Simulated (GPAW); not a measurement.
# Work function of H/Ni(110) at several levels, part 2 of 2

Aim: the work function of both faces of H/Ni(110), and its spread over functionals and bases.

GPAW 26.7.0; GPAW, PAW setups; slab in vacuum, relaxation (the session's first sound run).

So far, upper work function (eV): step 2 (relaxation, PBE, GPAW) 5.82; step 4 (self-consistent run: xc = "RPBE") 5.77; step 5 (self-consistent run: xc = "LDA") 5.92; step 6 (OptPBE vdW: xc = "optPBE-vdW", GPAW, PAW setups, GPAW) 6.08; step 7 (self-consistent run: xc = "revPBE") 5.76.

## (8) Self-consistent run: xc = "vdW-DF2"

The same geometry under vdW-DF2, to see how far the functional moves the levels against the vacuum (the van der Waals functionals take revPBE setups).

Input file run.py:

```python
import json
import numpy as np
from ase import Atoms
from gpaw import GPAW, PW

slab = Atoms(
    ['Ni', 'Ni', 'Ni', 'Ni', 'Ni', 'H'],
    positions=[
        [0.00000, 0.00000, 7.00000],
        [1.76000, 1.24451, 8.24451],
        [0.00000, 0.00000, 9.48902],
        [1.76000, 1.24451, 10.78686],
        [-0.00000, 0.00000, 11.96390],
        [-0.00000, -0.00000, 13.43360]],
    cell=[[3.52, 0.0, 0.0], [0.0, 2.48902, 0.0], [0.0, 0.0, 20.52803]],
    pbc=[True, True, False],
    magmoms=[0.7, 0.7, 0.7, 0.7, 0.7, 0.0])

slab.calc = GPAW(mode=PW(500), xc='vdW-DF2', kpts={'size': (9, 13, 1), 'gamma': True},
                 occupations={'name': 'fermi-dirac', 'width': 0.1}, nbands='160%',
                 convergence={'density': 1e-05}, maxiter=200,
                 poissonsolver={'dipolelayer': 'xy'},
                 symmetry={'tolerance': 1e-3}, txt='slab.txt')
result = {}
energy = slab.get_potential_energy()
fermi = slab.calc.get_fermi_level()
v = slab.calc.get_electrostatic_potential().mean((0, 1)) - fermi
n = slab.calc.get_pseudo_density().mean((0, 1))
L = slab.cell[2, 2]
z = np.arange(len(v)) * L / len(v)
low, high = slab.positions[:, 2].min(), slab.positions[:, 2].max()
below, above = np.interp([low - 4.8, high + 4.8], z, v)
slopes = [np.interp(x, z, np.gradient(v, z)) for x in (low - 4.8, high + 4.8)]
eps = np.array([[slab.calc.get_eigenvalues(k, s) for k in range(len(slab.calc.get_ibz_k_points()))]
                for s in range(slab.calc.get_number_of_spins())]) - fermi
top, bottom = eps[eps < 0].max(), eps[eps > 0].min()
dipole = slab.get_dipole_moment()[2]
print(f'energy {energy:.4f} eV, Fermi level {fermi:.4f} eV, dipole {dipole:.5f} e A')
print(f'potential 4.8 A off the faces, from the Fermi level: lower {below:.4f} eV, upper {above:.4f} eV')
print(f'slope of the potential there: lower {slopes[0]:.5f}, upper {slopes[1]:.5f} eV/A')
print(f'nearest levels on the mesh: {top:.4f} and {bottom:.4f} eV')
print('magnetic moment', round(slab.get_magnetic_moment(), 3))
result.update(energy=energy, fermi=fermi, dipole=dipole, below=below, above=above, slopes=slopes, edges=[top, bottom],
              z=z.tolist(), v=v.tolist(), n=n.tolist(), positions=slab.positions.tolist(),
              forces=slab.get_forces(apply_constraint=False).tolist(), moments=slab.get_magnetic_moments().tolist())
json.dump(result, open('result.json', 'w'))
```

Run with:

```bash
> OMP_NUM_THREADS=1 OPENBLAS_NUM_THREADS=1 python run.py
```

Output:

```text
energy -306.2266 eV, Fermi level -1.2317 eV, dipole -0.06568 e A
potential 4.8 A off the faces, from the Fermi level: lower 4.9801 eV, upper 6.3336 eV
slope of the potential there: lower -0.00074, upper -0.00008 eV/A
nearest levels on the mesh: -0.0003 and 0.0046 eV
magnetic moment 2.66
```

Elapsed: 33 min, on 1 thread of Arm Neoverse N1, shared host; peak memory 0.76 GiB.

This step gave:

```
dipole along the normal                    : -0.06568 e·Å
levels nearest the Fermi level on the mesh : -3.15e-4, 0.004636 eV from the Fermi level
upper work function                        : 6.334 eV
lower work function                        : 4.980 eV
site moments                               : 0.7665, 0.6423, 0.5375, 0.5645, 0.3123, -0.008053 μB
sum of the site moments                    : 2.815 μB
```

The upper face's work function is 6.334 eV, against 5.825 eV in the first plane-wave PBE run at this geometry.

## (9) Real-space grid: mode = "fd"

A real-space grid is a second complete basis, so it checks the plane-wave result.

Changes to run.py since step 8:

```diff
@@ -3,3 +3,3 @@
 from ase import Atoms
-from gpaw import GPAW, PW
+from gpaw import GPAW
 
@@ -18,3 +18,3 @@
 
-slab.calc = GPAW(mode=PW(500), xc='vdW-DF2', kpts={'size': (9, 13, 1), 'gamma': True},
+slab.calc = GPAW(mode='fd', h=0.18, xc='PBE', kpts={'size': (9, 13, 1), 'gamma': True},
                  occupations={'name': 'fermi-dirac', 'width': 0.1}, nbands='160%',
```

Output:

```text
energy -37.1799 eV, Fermi level -5.1924 eV, dipole -0.06142 e A
potential 4.8 A off the faces, from the Fermi level: lower 4.5580 eV, upper 5.8268 eV
slope of the potential there: lower -0.00039, upper 0.00001 eV/A
nearest levels on the mesh: -0.0008 and 0.0016 eV
magnetic moment 2.926
```

Elapsed: 1.9 h, on 1 thread; peak memory 2.5 GiB.

This step gave:

```yaml
dipole_along_the_normal: -0.06142 e·Å
levels_nearest_the_fermi_level_on_the_mesh: -8.25e-4, 0.001635 eV from the Fermi level
upper_work_function: 5.827 eV
lower_work_function: 4.558 eV
site_moments: 0.8180, 0.6940, 0.5931, 0.6369, 0.3802, -0.009676 μB
sum_of_the_site_moments: 3.113 μB
```

The upper face's work function is 5.827 eV, against 5.825 eV in the first plane-wave PBE run at this geometry.

## (10) Atomic orbitals: mode = "lcao"

Atom-centred orbitals end a few angstrom from the surface, which tests how much the density's tail matters.

Changes to run.py since step 9:

```diff
@@ -18,4 +18,4 @@
 
-slab.calc = GPAW(mode='fd', h=0.18, xc='PBE', kpts={'size': (9, 13, 1), 'gamma': True},
-                 occupations={'name': 'fermi-dirac', 'width': 0.1}, nbands='160%',
+slab.calc = GPAW(mode='lcao', basis='dzp', h=0.18, xc='PBE', kpts={'size': (9, 13, 1), 'gamma': True},
+                 occupations={'name': 'fermi-dirac', 'width': 0.1}, nbands='120%',
                  convergence={'density': 1e-05}, maxiter=200,
```

Output:

```text
energy -34.8511 eV, Fermi level -5.1765 eV, dipole -0.06298 e A
potential 4.8 A off the faces, from the Fermi level: lower 4.5261 eV, upper 5.8269 eV
slope of the potential there: lower -0.00017, upper 0.00000 eV/A
nearest levels on the mesh: -0.0038 and 0.0033 eV
magnetic moment 2.903
```

Elapsed: 2 h, on 1 thread; peak memory 0.42 GiB.

Numbers from this step:

```
dipole along the normal                    : -0.06298 e·Å
levels nearest the Fermi level on the mesh : -0.003816, 0.003306 eV from the Fermi level
lower work function                        : 4.526 eV
site moments                               : 0.8167, 0.6833, 0.5822, 0.6271, 0.3753, -0.009539 μB
sum of the site moments                    : 3.075 μB
```

The electrostatic potential energy of an electron (without an applied field's), less the Fermi level, planar mean oscillates, so the rows of the table below give means over windows of 1.24 Å about each position, cut where the curve ends. Its maxima inside the range that stand out by 2 % of the span (Å: eV): 7.6: -5.84, 8.8: -6.07, 10.2: -5.28, 11.4: -7.01, 13.1: 3.42. Its minima: 7.0: -10.4, 8.2: -11.1, 9.5: -11.0, 10.8: -11.2, 11.9: -10.5, 13.4: 2.69.

Table of electrostatic potential energy of an electron (without an applied field's), less the Fermi level, planar mean by z; means over each step:

z (Å), electrostatic potential energy of an electron (without an applied field's), less the Fermi level, planar mean (eV) and a bar from the least value:
```
     0.62        4.5 ###########################
     1.86        4.5 ###########################
     3.10        4.5 ###########################
     4.34        4.5 ###########################
     5.58        3.4 #########################
     6.82       -6.4 ####
     8.06       -8.5 
     9.30       -8.4 
    10.54       -8.3 
    11.78       -8.2 #
    13.02        1.9 ######################
    14.26        5.2 #############################
    15.50        5.8 ##############################
    16.74        5.8 ##############################
    17.98        5.8 ##############################
    19.22        5.8 ##############################
```

The upper face's work function is 5.827 eV, against 5.825 eV in the first plane-wave PBE run at this geometry.

## (11) The ladder

Times are for 1 thread of Arm Neoverse N1, shared host. The runs compared:

| no. | run | upper work function (eV) | lower work function (eV) | time | memory (GiB) |
| --- | --- | --- | --- | --- | --- |
| 1 | pw | 5.825 | 4.557 | 33 min | 0.59 |
| 2 | RPBE | 5.773 | 4.381 | 29 min | 0.59 |
| 3 | LDA | 5.920 | 4.934 | 33 min | 0.58 |
| 4 | optPBE vdW | 6.077 | 4.756 | 35 min | 0.76 |
| 5 | revPBE | 5.764 | 4.404 | 33 min | 0.59 |
| 6 | vdW DF2 | 6.334 | 4.980 | 33 min | 0.76 |
| 7 | fd | 5.827 | 4.558 | 1.9 h | 2.5 |
| 8 | lcao | 5.827 | 4.526 | 2 h | 0.42 |

## (12) Side by side

Results and costs are gathered.

This step: comparison of work functions, dipole and cost (GPAW 26.7.0).

Ladder, by row:

| step | code | work function, upper (eV) | work function, lower (eV) | dipole (e Å) | wall time (s) | peak memory (GiB) | threads |
| --- | --- | --- | --- | --- | --- | --- | --- |
| pw | GPAW | 5.825 | 4.557 | -0.06151 | 1977 | 0.59 | 1 |
| RPBE | GPAW | 5.773 | 4.381 | -0.06753 | 1762 | 0.59 | 1 |
| LDA | GPAW | 5.92 | 4.934 | -0.04788 | 1968 | 0.58 | 1 |
| optPBE-vdW | GPAW | 6.077 | 4.756 | -0.06409 | 2098 | 0.76 | 1 |
| revPBE | GPAW | 5.764 | 4.404 | -0.06601 | 2000 | 0.59 | 1 |
| vdW-DF2 | GPAW | 6.334 | 4.98 | -0.06568 | 2000 | 0.76 | 1 |
| fd | GPAW | 5.827 | 4.558 | -0.06142 | 6683 | 2.48 | 1 |
| lcao | GPAW | 5.827 | 4.526 | -0.06298 | 7364 | 0.42 | 1 |

## (13) A changed run

One more run, with changed settings.

This step: GPAW, PAW setups; slab in vacuum (GPAW 26.7.0).

Changes to run.py since step 10:

```diff
@@ -3,3 +3,3 @@
 from ase import Atoms
-from gpaw import GPAW
+from gpaw import GPAW, PW
 
@@ -18,5 +18,5 @@
 
-slab.calc = GPAW(mode='lcao', basis='dzp', h=0.18, xc='PBE', kpts={'size': (9, 13, 1), 'gamma': True},
-                 occupations={'name': 'fermi-dirac', 'width': 0.1}, nbands='120%',
-                 convergence={'density': 1e-05}, maxiter=200,
+slab.calc = GPAW(mode=PW(500), xc='PBE', kpts={'size': (1, 1, 1), 'gamma': True},
+                 occupations={'name': 'fermi-dirac', 'width': 0.1}, nbands='160%',
+                 convergence={'density': 1e-05}, maxiter=50,
                  poissonsolver={'dipolelayer': 'xy'},
```

Output:

```text
energy -49.9365 eV, Fermi level -2.0758 eV, dipole -0.06193 e A
potential 4.8 A off the faces, from the Fermi level: lower 6.2730 eV, upper 7.5490 eV
slope of the potential there: lower -0.00063, upper -0.00009 eV/A
nearest levels on the mesh: -0.0202 and 0.1052 eV
magnetic moment 4.999
```

Wall time 67 s (1 thread); peak memory 0.22 GiB.

The run finished. A setting was moved off its sound value on purpose, so it serves as a test and not as the result.

The fault put into the input: one k-point (kpts = [1, 1]).

Side by side:

| quantity | this run | sound run | difference |
| --- | --- | --- | --- |
| dipole along the normal (e·Å) | -0.061932 | -0.061509 | -4.2e-4 |
| upper work function (eV) | 7.5490 | 5.8246 | 1.72 |
| lower work function (eV) | 6.2730 | 4.5573 | 1.72 |
| sum of the site moments (μB) | 5.1276 | 3.1130 | 2.01 |

One result that differs is the sum of the site moments, 5.13 μB against 3.11 μB.

## (14) Outcome

| Item | Value |
| --- | --- |
| work function, upper and lower face | 5.825 and 4.557 eV |
| dipole along the normal | -0.0615 e Å |

With plane waves and PBE the work function is 5.82 eV on the upper face and 4.56 eV on the lower. The two faces differ by 1.3 eV, the step that the slab's dipole makes (e p/(ε0 A) gives 1.3 eV), so the dipole layer is needed. Over the sound runs of the table the upper face's work function spans 5.764 (revPBE) to 6.334 eV (vdW-DF2). The cell of 8.76 Å² holds one H, started on one chosen site; other sites and coverages weren't tried. One magnetic start was tried; another order may lie lower. The in-plane lattice was kept as typed, which isn't the functional's own and leaves some strain; spin-orbit coupling and temperature are left out.

[Logs are printed without paths, hosts, clocks, repeated set-up lines and the standing remarks that a program may print on its own settings, such as how far it seeks lower states.]

[Hosts, paths, dates, database ids (printed as entryN), source tags and the programs' standing remarks are cut or masked in the printed files.]
